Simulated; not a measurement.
**What AlH3 (model cell, started as ReO3 type) distorts into**

Wanted: the energy along a soft mode of AlH3 (model cell, started as ReO3 type) and the structure at the end.

Program: an electronic-structure code. Level of theory: DFT PBEsol, scalar-relativistic, plane waves, PAW. Results are calculated unless marked as measured.

Most raw output is cut from this account.

The structure was built from a prototype and need not be the compound's stable phase.

## Step 1: Starting point

It takes space group Pm-3m (No. 221, cubic). Conventional cell: a = 3.412 Å, b = 3.412 Å, c = 3.412 Å, α = 90.00°, β = 90.00°, γ = 90.00°. Al has 6 H at 1.71 Å nearest. Nearest to H lie 2 Al at 1.71 Å. Farther neighbours are not listed.

Coordinates:

```cif
data_structure
_symmetry_space_group_name_H-M 'P 1'
_symmetry_Int_Tables_number 1
_cell_length_a 3.4120
_cell_length_b 3.4120
_cell_length_c 3.4120
_cell_angle_alpha 90.000
_cell_angle_beta 90.000
_cell_angle_gamma 90.000
_cell_volume 39.72
loop_
_atom_site_label
_atom_site_type_symbol
_atom_site_fract_x
_atom_site_fract_y
_atom_site_fract_z
_atom_site_occupancy
Al1 Al 0.00000 0.00000 0.00000 1
H2 H 0.50000 0.00000 0.00000 1
H3 H 0.00000 0.50000 0.00000 1
H4 H 0.00000 0.00000 0.50000 1
```

## Step 2: The dispersion

The cell comes from relaxations at this level that are not shown. Stability and thermal properties need the whole zone. Linear response on a 4×4×4 q mesh gives force constants as far as a supercell of that size would, and the tensors from the zone-centre run are typed in so that the long-range dipole term is interpolated apart.

Contents of input.yaml:

```yaml
crystal:
  lattice:
    - [3.4120061138, 0.0, 0.0]
    - [0.0, 3.4120061138, 0.0]
    - [0.0, 0.0, 3.4120061138]
  atoms:
    - { symbol: Al, position: [0.0, 0.0, 0.0] }
    - { symbol: H, position: [0.5, 0.0, 0.0] }
    - { symbol: H, position: [0.0, 0.5, 0.0] }
    - { symbol: H, position: [0.0, 0.0, 0.5] }
kpoints:
  mp_grid: { grid: [12, 12, 12] }
hamiltonian:
  xc: pbesol
scf:
  occupations: { method: fixed }
output:
  eigenvalues: true
phonons:
  method: dfpt
  qmesh: [4, 4, 4]
  temperatures: { t_max: 1000, t_step: 50 }
  qpath:
    path:
      - [[0.0, 0.0, 0.0], [0.0, 0.5, 0.0], [0.5, 0.5, 0.0], [0.0, 0.0, 0.0], [0.5, 0.5, 0.5], [0.0, 0.5, 0.0]]
      - [[0.5, 0.5, 0.5], [0.5, 0.5, 0.0]]
    npoints: 10
  non_analytic_term:
    high_frequency_dielectric_tensor: [[4.0558, 0.0, 0.0], [0.0, 4.0558, 0.0], [0.0, 0.0, 4.0558]]
    born_effective_charges:
      - { species: Al, tensor: [[2.795, 0.0, 0.0], [0.0, 2.795, 0.0], [0.0, 0.0, 2.795]] }
      - { species: H, tensor: [[-1.6177, 0.0, 0.0], [0.0, -0.5887, 0.0], [0.0, 0.0, -0.5887]] }
      - { species: H, tensor: [[-0.5887, 0.0, 0.0], [0.0, -1.6177, 0.0], [0.0, 0.0, -0.5887]] }
      - { species: H, tensor: [[-0.5887, 0.0, 0.0], [0.0, -0.5887, 0.0], [0.0, 0.0, -1.6177]] }
    source: "zone-centre run at this cell"
```

Started as:

```bash
$ dft run input.yaml --threads 4 --pin off --max-ram 7168MiB --backend cpu --events-out ev --progress --plain --runs-dir out
```

Run time: 91 s. Hardware: 4 threads of Arm Neoverse V2, shared host; peak memory 1.2 GiB.

This step gave:

```yaml
gap_on_the_k_mesh: 0.4982 eV
volume_per_atom: 9.930 Å³
sum_rule_residual_before_enforcement: 8.01e-5 eV/Å²
lowest_frequency_on_the_path: -314.7 cm⁻¹
point_group: m-3m
highest_frequency_on_the_path_or_at_a_solved_wavevector: 2152 cm⁻¹
highest_optical_mode_at_the_zone_centre_no_lo_to_term: 1864 cm⁻¹
lowest_optical_zone_centre_mode: 492.3 cm⁻¹
lowest_mode_on_the_q_mesh_acoustic_modes_at_gamma_apart: -314.7 cm⁻¹
```

Frequencies (cm⁻¹) solved at each irreducible wavevector; negative means imaginary. Frequencies by wavevector, by row:

| q in reciprocal lattice units | star | mode 1 | mode 2 | mode 3 | mode 4 | mode 10 | mode 11 | mode 12 |
| --- | --- | --- | --- | --- | --- | --- | --- | --- |
| 0 0 0 | 1 | 0 | 0 | 0 | 492.3 | 1864 | 1864 | 1864 |
| 0 0 0.25 | 6 | 103.3 | 103.3 | 248 | 516.3 | 1867 | 1867 | 2048 |
| 0 0 -0.5 | 3 | 139.9 | 139.9 | 353.8 | 538 | 1871 | 1871 | 2036 |
| 0 0.25 0.25 | 12 | 139.7 | 219.2 | 281.8 | 403 | 1759 | 1871 | 2081 |
| 0 0.25 -0.5 | 12 | 163.3 | 242.4 | 287.7 | 397.4 | 1705 | 1874 | 2085 |
| 0 -0.5 -0.5 | 3 | -314.2 | 180.3 | 378.4 | 378.4 | 1515 | 1878 | 2100 |
| 0.25 0.25 0.25 | 8 | 227 | 227 | 322 | 354.8 | 1761 | 1761 | 2111 |
| 0.25 0.25 -0.5 | 12 | 222.1 | 247.5 | 253.1 | 322.9 | 1686 | 1763 | 2120 |
| 0.25 -0.5 -0.5 | 6 | -314.6 | 233 | 233 | 324.6 | 1552 | 1745 | 2135 |
| -0.5 -0.5 -0.5 | 1 | -314.7 | -314.7 | -314.7 | 430.9 | 1584 | 1584 | 2152 |

Interpolated from a 4×4×4 q mesh, with the LO-TO term (at Γ the limit along the path; where Γ stands inside the path, tables give the limit on arrival). The phonon branches at the labelled points (cm⁻¹):

| point | branch 1 | branch 2 | branch 3 | branch 4 | branch 9 | branch 10 | branch 11 | branch 12 |
| --- | --- | --- | --- | --- | --- | --- | --- | --- |
| Γ | 0 | 0 | 0 | 492 | 757 | 1864 | 1864 | 2058 |
| halfway | 103 | 103 | 248 | 516 | 762 | 1867 | 1867 | 2048 |
| X | 140 | 140 | 354 | 538 | 768 | 1871 | 1871 | 2036 |
| halfway | 163 | 242 | 288 | 397 | 796 | 1705 | 1874 | 2085 |
| M | -314 | 180 | 378 | 378 | 824 | 1515 | 1878 | 2100 |
| halfway | 140 | 219 | 282 | 403 | 780 | 1759 | 1871 | 2081 |
| Γ | 0 | 0 | 0 | 492 | 757 | 1864 | 1864 | 2058 |
| halfway | 227 | 227 | 322 | 355 | 788 | 1761 | 1761 | 2111 |
| R | -315 | -315 | -315 | 431 | 815 | 1584 | 1584 | 2152 |
| halfway | 222 | 248 | 253 | 323 | 801 | 1686 | 1763 | 2120 |
| X | 140 | 140 | 354 | 538 | 768 | 1871 | 1871 | 2036 |
| jump to R | -315 | -315 | -315 | 431 | 815 | 1584 | 1584 | 2152 |
| halfway | -315 | 233 | 233 | 325 | 820 | 1552 | 1745 | 2135 |
| M | -314 | 180 | 378 | 378 | 824 | 1515 | 1878 | 2100 |

Symmetry leaves 10 wavevectors to solve. The lowest mode among them, the acoustic zeros apart, lies at q = (-0.5, -0.5, -0.5) and is imaginary, 314.7i cm⁻¹, so the energy falls along it.

## Step 3: The mode frozen in, largest atomic shift 0 Å

The mode followed lies at q = (-0.5, -0.5, -0.5) with frequency 314.7i cm⁻¹ and is 3-fold degenerate, the softest among the wavevectors solved. At small amplitude the distorted cell has space group no. 167 by a symmetry search on the positions. The undistorted cell that holds it gives the zero of energy on the same k mesh.

System of this step: AlH3 (model cell, started as ReO3 type). Symmetry: Pm-3m, No. 221, cubic system. Conventional cell: a = 3.412 Å, b = 3.412 Å, c = 3.412 Å, α = 90.00°, β = 90.00°, γ = 90.00°. Nearest to Al lie 6 H at 1.71 Å. Nearest to H lie 2 Al at 1.71 Å. Farther neighbours are not listed.

Contents of input.yaml:

```yaml
crystal:
  lattice:
    - [3.4120061138, 3.4120061138, 0.0]
    - [3.4120061138, 0.0, 3.4120061138]
    - [3.4120061138, 0.0, -3.4120061138]
  atoms:
    - { symbol: Al, position: [0.0, 0.0, 0.0] }
    - { symbol: Al, position: [0.0, 0.5, 0.5] }
    - { symbol: H, position: [0.0, 0.25, 0.25] }
    - { symbol: H, position: [0.0, 0.75, 0.75] }
    - { symbol: H, position: [0.5, 0.25, 0.25] }
    - { symbol: H, position: [0.5, 0.75, 0.75] }
    - { symbol: H, position: [0.0, 0.25, 0.75] }
    - { symbol: H, position: [0.0, 0.75, 0.25] }
kpoints:
  mp_grid: { grid: [10, 10, 10] }
hamiltonian:
  xc: pbesol
scf:
  occupations: { method: gaussian, width: 0.02 }
output:
  forces: true
  stress: true
  eigenvalues: true
```

Wall time 0.74 s (4 threads); peak memory 0.35 GiB; 2.5 s of CPU time.

This step gave:

```yaml
pressure: -9.96e-4 GPa
gap_on_the_k_mesh: 0.4981 eV
energy_from_the_undistorted_cell: 0 meV/atom
```

At this level the gap is 0.50 eV on the k-mesh of the self-consistent run, which can miss the band edges.

## Step 4: The mode frozen in, largest atomic shift 0.32 Å

The atoms are moved along the unstable eigenvector, the largest shift by 0.32 Å, with the cell fixed.

input.yaml, the sections that differ from step 3:

```yaml
crystal:
  lattice:
    - [3.4120061138, 3.4120061138, 0.0]
    - [3.4120061138, 0.0, 3.4120061138]
    - [3.4120061138, 0.0, -3.4120061138]
  atoms:
    - { symbol: Al, position: [0.0, 0.0, 0.0] }
    - { symbol: Al, position: [0.0, 0.5, 0.5] }
    - { symbol: H, position: [0.066317047, 0.25, 0.183682953] }
    - { symbol: H, position: [-0.066317047, 0.75, 0.816317047] }
    - { symbol: H, position: [0.5, 0.316317047, 0.25] }
    - { symbol: H, position: [0.5, 0.683682953, 0.75] }
    - { symbol: H, position: [0.066317047, 0.183682953, 0.683682953] }
    - { symbol: H, position: [-0.066317047, 0.816317047, 0.316317047] }
# kpoints, hamiltonian, scf, output: as in step 3
```

The job ended after 1.5 s (4 threads; peak memory 0.41 GiB).

Numbers from this step:

* pressure: -2.828 GPa
* gap on the k-mesh: 0.7076 eV
* energy from the undistorted cell: -8.227 meV/atom

The energy, extrapolated to zero smearing, is -8.23 meV/atom against the undistorted cell.

The run ends at a pressure of -2.83 GPa, with forces up to 0.022 eV/Å.

## Step 5: Energy along the mode, all amplitudes (two of the runs are shown above)

An imaginary frequency means negative curvature, so the energy should fall and then rise again as anharmonic terms take over.

Numbers from this step:

- depth at the lowest point sampled: 8.227 meV/atom
- largest atomic shift at that point: 0.32 Å

The energy from the parent by largest atomic shift:

| largest atomic shift (Å) | energy from the parent (meV/atom) |
| --- | --- |
| 0.000 | 0 |
| 0.040 | -0.219 |
| 0.080 | -0.857 |
| 0.140 | -2.47 |
| 0.220 | -5.31 |
| 0.320 | -8.23 |
| 0.450 | -6.15 |
| 0.600 | 13.6 |

Displacement at unit largest shift by atom:

| atom | x (Å) | y (Å) | z (Å) | size |
| --- | --- | --- | --- | --- |
| Al1 | 0.000 | 0.000 | 0.000 | 0.000 |
| Al2 | 0.000 | 0.000 | 0.000 | 0.000 |
| H3 | 0.000 | 0.707 | 0.707 | 1.000 |
| H4 | 0.000 | -0.707 | -0.707 | 1.000 |
| H5 | 0.707 | 0.000 | 0.707 | 1.000 |
| H6 | -0.707 | 0.000 | -0.707 | 1.000 |
| H7 | -0.707 | 0.707 | 0.000 | 1.000 |
| H8 | 0.707 | -0.707 | 0.000 | 1.000 |

The lowest of the steps tried is at 0.32 Å, 8.23 meV/atom below the parent; the bottom of the well need not coincide with a step.

## Step 6: Relaxing from the distorted cell

Starting from the lowest point found, all atoms and the cell are let go, so that strain and other modes of the same symmetry can join in.

input.yaml, as its differences from that of step 4:

```diff
@@ -19,3 +19,3 @@
 scf:
-  occupations: { method: gaussian, width: 0.02 }
+  occupations: { method: fixed }
 output:
@@ -24 +24,6 @@
   eigenvalues: true
+relax:
+  adjacent_minimum: "off"
+  f_tol: 0.002
+  max_steps: 120
+  cell: { stress_tol: 0.03 }
```

The job ended after 15 s (4 threads; peak memory 0.44 GiB; 57 s of CPU time).

The steps of the relaxation:

| step | energy less that of the first step (eV) | largest force component (eV/Å) | pressure (GPa) | volume (Å³) |
| --- | --- | --- | --- | --- |
| 1 | 0.0000 | 0.0159 | -2.83 | 79.44 |
| 2 | -0.0739 | 0.0606 | -0.82 | 75.41 |
| 3 | -0.2062 | 0.0625 | 0.20 | 68.80 |
| 4 | -0.2590 | 0.0458 | -0.63 | 63.76 |
| 5 | -0.2638 | 0.0006 | 0.22 | 63.90 |
| 6 | -0.2637 | 0.0006 | -0.03 | 64.39 |
| 7 | -0.2637 | 0.0000 | 0.00 | 64.37 |
| 8* | -0.2556 | 0.0001 | -0.13 | 64.37 |
| 9 | -0.2560 | 0.0004 | 0.00 | 64.14 |
| 10* | -0.2558 | 0.0004 | 0.00 | 64.14 |

Relaxation steps marked * repeat the geometry before them on a plane-wave basis chosen anew for their cell, so energy and pressure can jump there.

Forces are held to the 12 operations that the run works with; a distortion that breaks them can't arise in this run.

| conventional cell, symmetrised | before | after | change |
| --- | --- | --- | --- |
| a (Å) | 4.825 | 4.344 | -10.0 % |
| b (Å) | 4.825 | 4.344 | -10.0 % |
| c (Å) | 11.820 | 11.774 | -0.4 % |
| volume (Å³/atom) | 9.93 | 8.02 | -19.3 % |

The atoms that moved most (Å, as changes of fractional coordinates times the final cell):

| atom | dx | dy | dz | length |
| --- | --- | --- | --- | --- |
| H5 | 0.265 | 0.000 | 0.265 | 0.375 |
| H8 | 0.265 | -0.265 | 0.000 | 0.375 |
| H7 | -0.265 | 0.265 | 0.000 | 0.375 |
| H3 | 0.000 | 0.265 | 0.265 | 0.375 |
| H4 | 0.000 | -0.265 | -0.265 | 0.375 |
| H6 | -0.265 | 0.000 | -0.265 | 0.375 |

Numbers from this step:

```yaml
pressure: -0.004501 GPa
gap_on_the_k_mesh: 2.366 eV
volume_per_atom: 8.017 Å³
```

The distorted start has space group R-3c; the relaxation ends in R-3c.

## Step 7: The new phase in its own primitive cell

The relaxed structure is symmetrised, reduced to its primitive cell and relaxed tightly, as its phonons need.

Contents of input.yaml:

```yaml
crystal:
  lattice:
    - [2.1720622406, 1.2540407193, 3.9245300301]
    - [-2.1720622406, 1.2540407193, 3.9245300301]
    - [0.0, -2.5080814387, 3.9245300301]
  atoms:
    - { symbol: Al, position: [0.0, 0.0, 0.0] }
    - { symbol: Al, position: [0.5, 0.5, 0.5] }
    - { symbol: H, position: [0.25, 0.9025905845, 0.5974094155] }
    - { symbol: H, position: [0.75, 0.0974094155, 0.4025905845] }
    - { symbol: H, position: [0.4025905845, 0.75, 0.0974094155] }
    - { symbol: H, position: [0.5974094155, 0.25, 0.9025905845] }
    - { symbol: H, position: [0.0974094155, 0.4025905845, 0.75] }
    - { symbol: H, position: [0.9025905845, 0.5974094155, 0.25] }
kpoints:
  mp_grid: { grid: [9, 9, 9] }
hamiltonian:
  xc: pbesol
scf:
  occupations: { method: fixed }
output:
  forces: true
  stress: true
  eigenvalues: true
relax:
  adjacent_minimum: "off"
  f_tol: 0.001
  max_steps: 60
  cell: { stress_tol: 0.01 }
```

The job ended after 1.9 s (4 threads; peak memory 0.38 GiB).

Little changed from the start: no atom moved by 0.005 Å and no cell edge by 0.1 %.

Numbers from this step:

- pressure: -0.004430 GPa
- gap on the k-mesh: 2.381 eV
- direct gap on mesh: 2.504 eV

The largest force component left is 0.56 meV/Å and the pressure is -0.004 GPa, within the tolerances set. The cell now holds 8.02 Å³/atom.

## Step 8: Modes of the new phase, k-mesh 9×9×9

A relaxed structure may still be a saddle point, so its zone-centre modes are computed. The response to a homogeneous field gives the Born charges and the dielectric tensor, and its change with displacement the Raman tensors.

input.yaml, as its differences from that of step 7:

```diff
@@ -21,9 +21,7 @@
 output:
-  forces: true
-  stress: true
   eigenvalues: true
-relax:
-  adjacent_minimum: "off"
-  f_tol: 0.001
-  max_steps: 60
-  cell: { stress_tol: 0.01 }
+phonons:
+  method: dfpt
+  dielectric: true
+  rigid_motions: translations
+  raman: true
```

The job ended after 90 s (4 threads; peak memory 1.3 GiB; 5.8 min of CPU time).

Numbers from this step:

| Quantity | Value |
| --- | --- |
| sum-rule residual before enforcement | 1.30e-4 eV/Å² |
| miss of the charge sum rule | 2.65e-5 e |
| point group | -3m |
| highest optical mode at the zone centre (no LO-TO term) | 1937 cm⁻¹ |
| lowest optical zone-centre mode | 287.9 cm⁻¹ |
| mean high-frequency dielectric constant | 5.034 |
| largest Born charge (third of the trace) | 2.675 e |
| mean static dielectric constant | 12.55 |
| top of the zone-centre spectrum with the field | 1937 cm⁻¹ |

Without the LO-TO term. Patterns of degenerate modes are one choice out of their space. Modes at Γ, with each element's share of the kinetic energy:

| mode | frequency (cm⁻¹) | symmetry | Al % | H % |
| --- | --- | --- | --- | --- |
| 1 | 0.0 | acoustic | 90 | 10 |
| 2 | 0.0 | acoustic | 90 | 10 |
| 3 | 0.0 | acoustic | 90 | 10 |
| 4 | 287.9 | Eu | 93 | 7 |
| 5 | 287.9 | Eu | 93 | 7 |
| 6 | 357.0 | A1u | 94 | 6 |
| 7 | 524.6 | A2u | 8 | 92 |
| 8 | 545.0 | Eg | 0 | 100 |
| 9 | 545.0 | Eg | 0 | 100 |
| 10 | 591.1 | Eu | 4 | 96 |
| 11 | 591.1 | Eu | 4 | 96 |
| 12 | 837.7 | A1g | 0 | 100 |
| 13 | 846.4 | A2g | 0 | 100 |
| 14 | 896.3 | Eu | 11 | 89 |
| 15 | 896.3 | Eu | 11 | 89 |
| 16 | 988.5 | A1u | 6 | 94 |
| 17 | 1038.8 | Eg | 0 | 100 |
| 18 | 1038.8 | Eg | 0 | 100 |
| 19 | 1520.9 | Eg | 0 | 100 |
| 20 | 1520.9 | Eg | 0 | 100 |
| 21 | 1673.5 | A2u | 2 | 98 |
| 22 | 1713.6 | Eu | 2 | 98 |
| 23 | 1713.6 | Eu | 2 | 98 |
| 24 | 1936.7 | A2g | 0 | 100 |

Displacements in mode 5 (287.9 cm⁻¹), the largest set to 1:
```
Al1 -0.13  0.90  0.00
Al2  0.26 -0.88  0.00
H3  -0.30  0.18 -0.33
H4  -0.30  0.18 -0.33
H5  -0.46 -0.54  0.26
H6  -0.46 -0.54  0.26
H7  -1.00 -0.04  0.08
H8  -1.00 -0.04  0.08
```

Displacements in mode 11 (591.1 cm⁻¹), the largest set to 1:
```
Al1 -0.07  0.00  0.00
Al2 -0.02 -0.06  0.00
H3   0.81  0.47  1.00
H4   0.81  0.47  1.00
H5   0.38 -0.16 -0.44
H6   0.38 -0.16 -0.44
H7   0.04  0.53 -0.56
H8   0.04  0.53 -0.56
```

Optical modes at the zone centre, without and with the macroscopic field of the longitudinal modes; each column is sorted by frequency, so a row need not hold one and the same mode. Modes with and without the field, by row:

| rank among optical modes | no field (cm⁻¹) | q along (1, 0, 0) (cm⁻¹) | q along (0, 0, 1) (cm⁻¹) |
| --- | --- | --- | --- |
| 1 | 287.9 | 287.9 | 287.9 |
| 2 | 287.9 | 316.9 | 287.9 |
| 3 | 357 | 357 | 357 |
| 4 | 524.6 | 524.6 | 545 |
| 5 | 545 | 545 | 545 |
| 6 | 545 | 545 | 591.1 |
| 7 | 591.1 | 591.1 | 591.1 |
| 8 | 591.1 | 650.9 | 790.8 |
| 9 | 837.7 | 837.7 | 837.7 |
| 10 | 846.4 | 846.4 | 846.4 |
| 11 | 896.3 | 896.3 | 896.3 |
| 12 | 896.3 | 988.5 | 896.3 |
| 13 | 988.5 | 1039 | 988.5 |
| 14 | 1039 | 1039 | 1039 |
| 15 | 1039 | 1043 | 1039 |
| 16 | 1521 | 1521 | 1521 |
| 17 | 1521 | 1521 | 1521 |
| 18 | 1674 | 1674 | 1714 |
| 19 | 1714 | 1714 | 1714 |
| 20 | 1714 | 1858 | 1855 |
| 21 | 1937 | 1937 | 1937 |

Born charge (rows field, columns displacement) (e), principal values of the symmetric part by kind of site:

| atom | atoms with these values | low | middle | high | mean |
| --- | --- | --- | --- | --- | --- |
| Al1 | 2 | 2.61 | 2.61 | 2.81 | 2.67 |
| H3 | 6 | -1.41 | -0.64 | -0.62 | -0.89 |

In full for H3:

```
-0.98 -0.20  0.33
-0.20 -0.75  0.19
 0.33  0.19 -0.94
```

High-frequency dielectric tensor:

```
4.97 0.00 0.00
0.00 4.97 0.00
0.00 0.00 5.17
```

Static dielectric tensor (ions relaxed, fixed cell):

```
11.61  0.00  0.00
 0.00 11.61  0.00
 0.00  0.00 14.44
```

Transverse modes. Infrared lines, with heights relative to the strongest:

| position (cm⁻¹) | label | relative intensity |
| --- | --- | --- |
| 288 | Eu | 8.6 |
| 357 | A1u | 0.0 |
| 525 | A2u | 53 |
| 545 | Eg | 0.0 |
| 591 | Eu | 31 |
| 838 | A1g | 0.0 |
| 846 | A2g | 0.0 |
| 896 | Eu | 67 |
| 988 | A1u | 0.0 |
| 1039 | Eg | 0.0 |
| 1521 | Eg | 0.0 |
| 1674 | A2u | 67 |
| 1714 | Eu | 100 |
| 1937 | A2g | 0.0 |

Activity x (w_L - w)^4 (n + 1)/w, 532 nm, 300 K; modes without the macroscopic field alone. Raman lines, with heights relative to the strongest:

| position (cm⁻¹) | label | relative intensity |
| --- | --- | --- |
| 288 | Eu | 0.0 |
| 357 | A1u | 0.0 |
| 525 | A2u | 0.0 |
| 545 | Eg | 11 |
| 591 | Eu | 0.0 |
| 838 | A1g | 100 |
| 846 | A2g | 0.0 |
| 896 | Eu | 0.0 |
| 988 | A1u | 0.0 |
| 1039 | Eg | 0.8 |
| 1521 | Eg | 5.8 |
| 1674 | A2u | 0.0 |
| 1714 | Eu | 0.0 |
| 1937 | A2g | 0.0 |

Before it was imposed, the acoustic sum rule was missed by 1.3e-4 eV/Å² and the charge sum rule by 2.7e-5 e. Small misses are needed for a sound result but don't prove that mesh and cutoff are converged. The lowest optical mode is real, 288 cm⁻¹.

## Step 9: What came out

- unstable mode of the parent: q = (-0.5, -0.5, -0.5), 315i cm⁻¹
- depth at the lowest point sampled: 8.23 meV/atom
- largest atomic shift at that point: 0.32 Å
- space group reached (within 0.01 Å): R-3c
- energy gained over the parent (first relaxation, on the mesh of the frozen mode): 40.2 meV/atom
- volume per atom, phase reached: 8.02 Å³
- gap on the k-mesh, phase reached: 2.38 eV
- lowest optical zone-centre mode, phase reached: 288 cm⁻¹
- highest optical mode at the zone centre (no LO-TO term), phase reached: 1937 cm⁻¹

**Reading.** Along this mode the structure falls into R-3c, 40.2 meV/atom below the parent. At the parent's cell the well is 8.227 meV/atom deep on the steps tried, with its lowest point at a shift of 0.32 Å. Relaxing atoms and cell changes the gain by +31.97 meV/atom against the lowest step (energies at zero smearing). Most of the total comes from this relaxation. The new phase has no imaginary mode at the zone centre of its cell; other wavevectors were not checked. Of the 4 patterns followed to their end from this parent, this one reaches the lowest energy. Each path keeps the symmetry of its pattern, so a lower phase may lie along a pattern not tried. The starting cell was built on a prototype and not taken from a measurement, so the phase need not exist.

[Logs are printed without paths, hosts, clocks, repeated set-up lines and the standing remarks that a program may print on its own settings, such as how far it seeks lower states.]

[Hosts, paths, dates, database ids (printed as entryN), source tags and the programs' standing remarks are cut or masked in the printed files.]
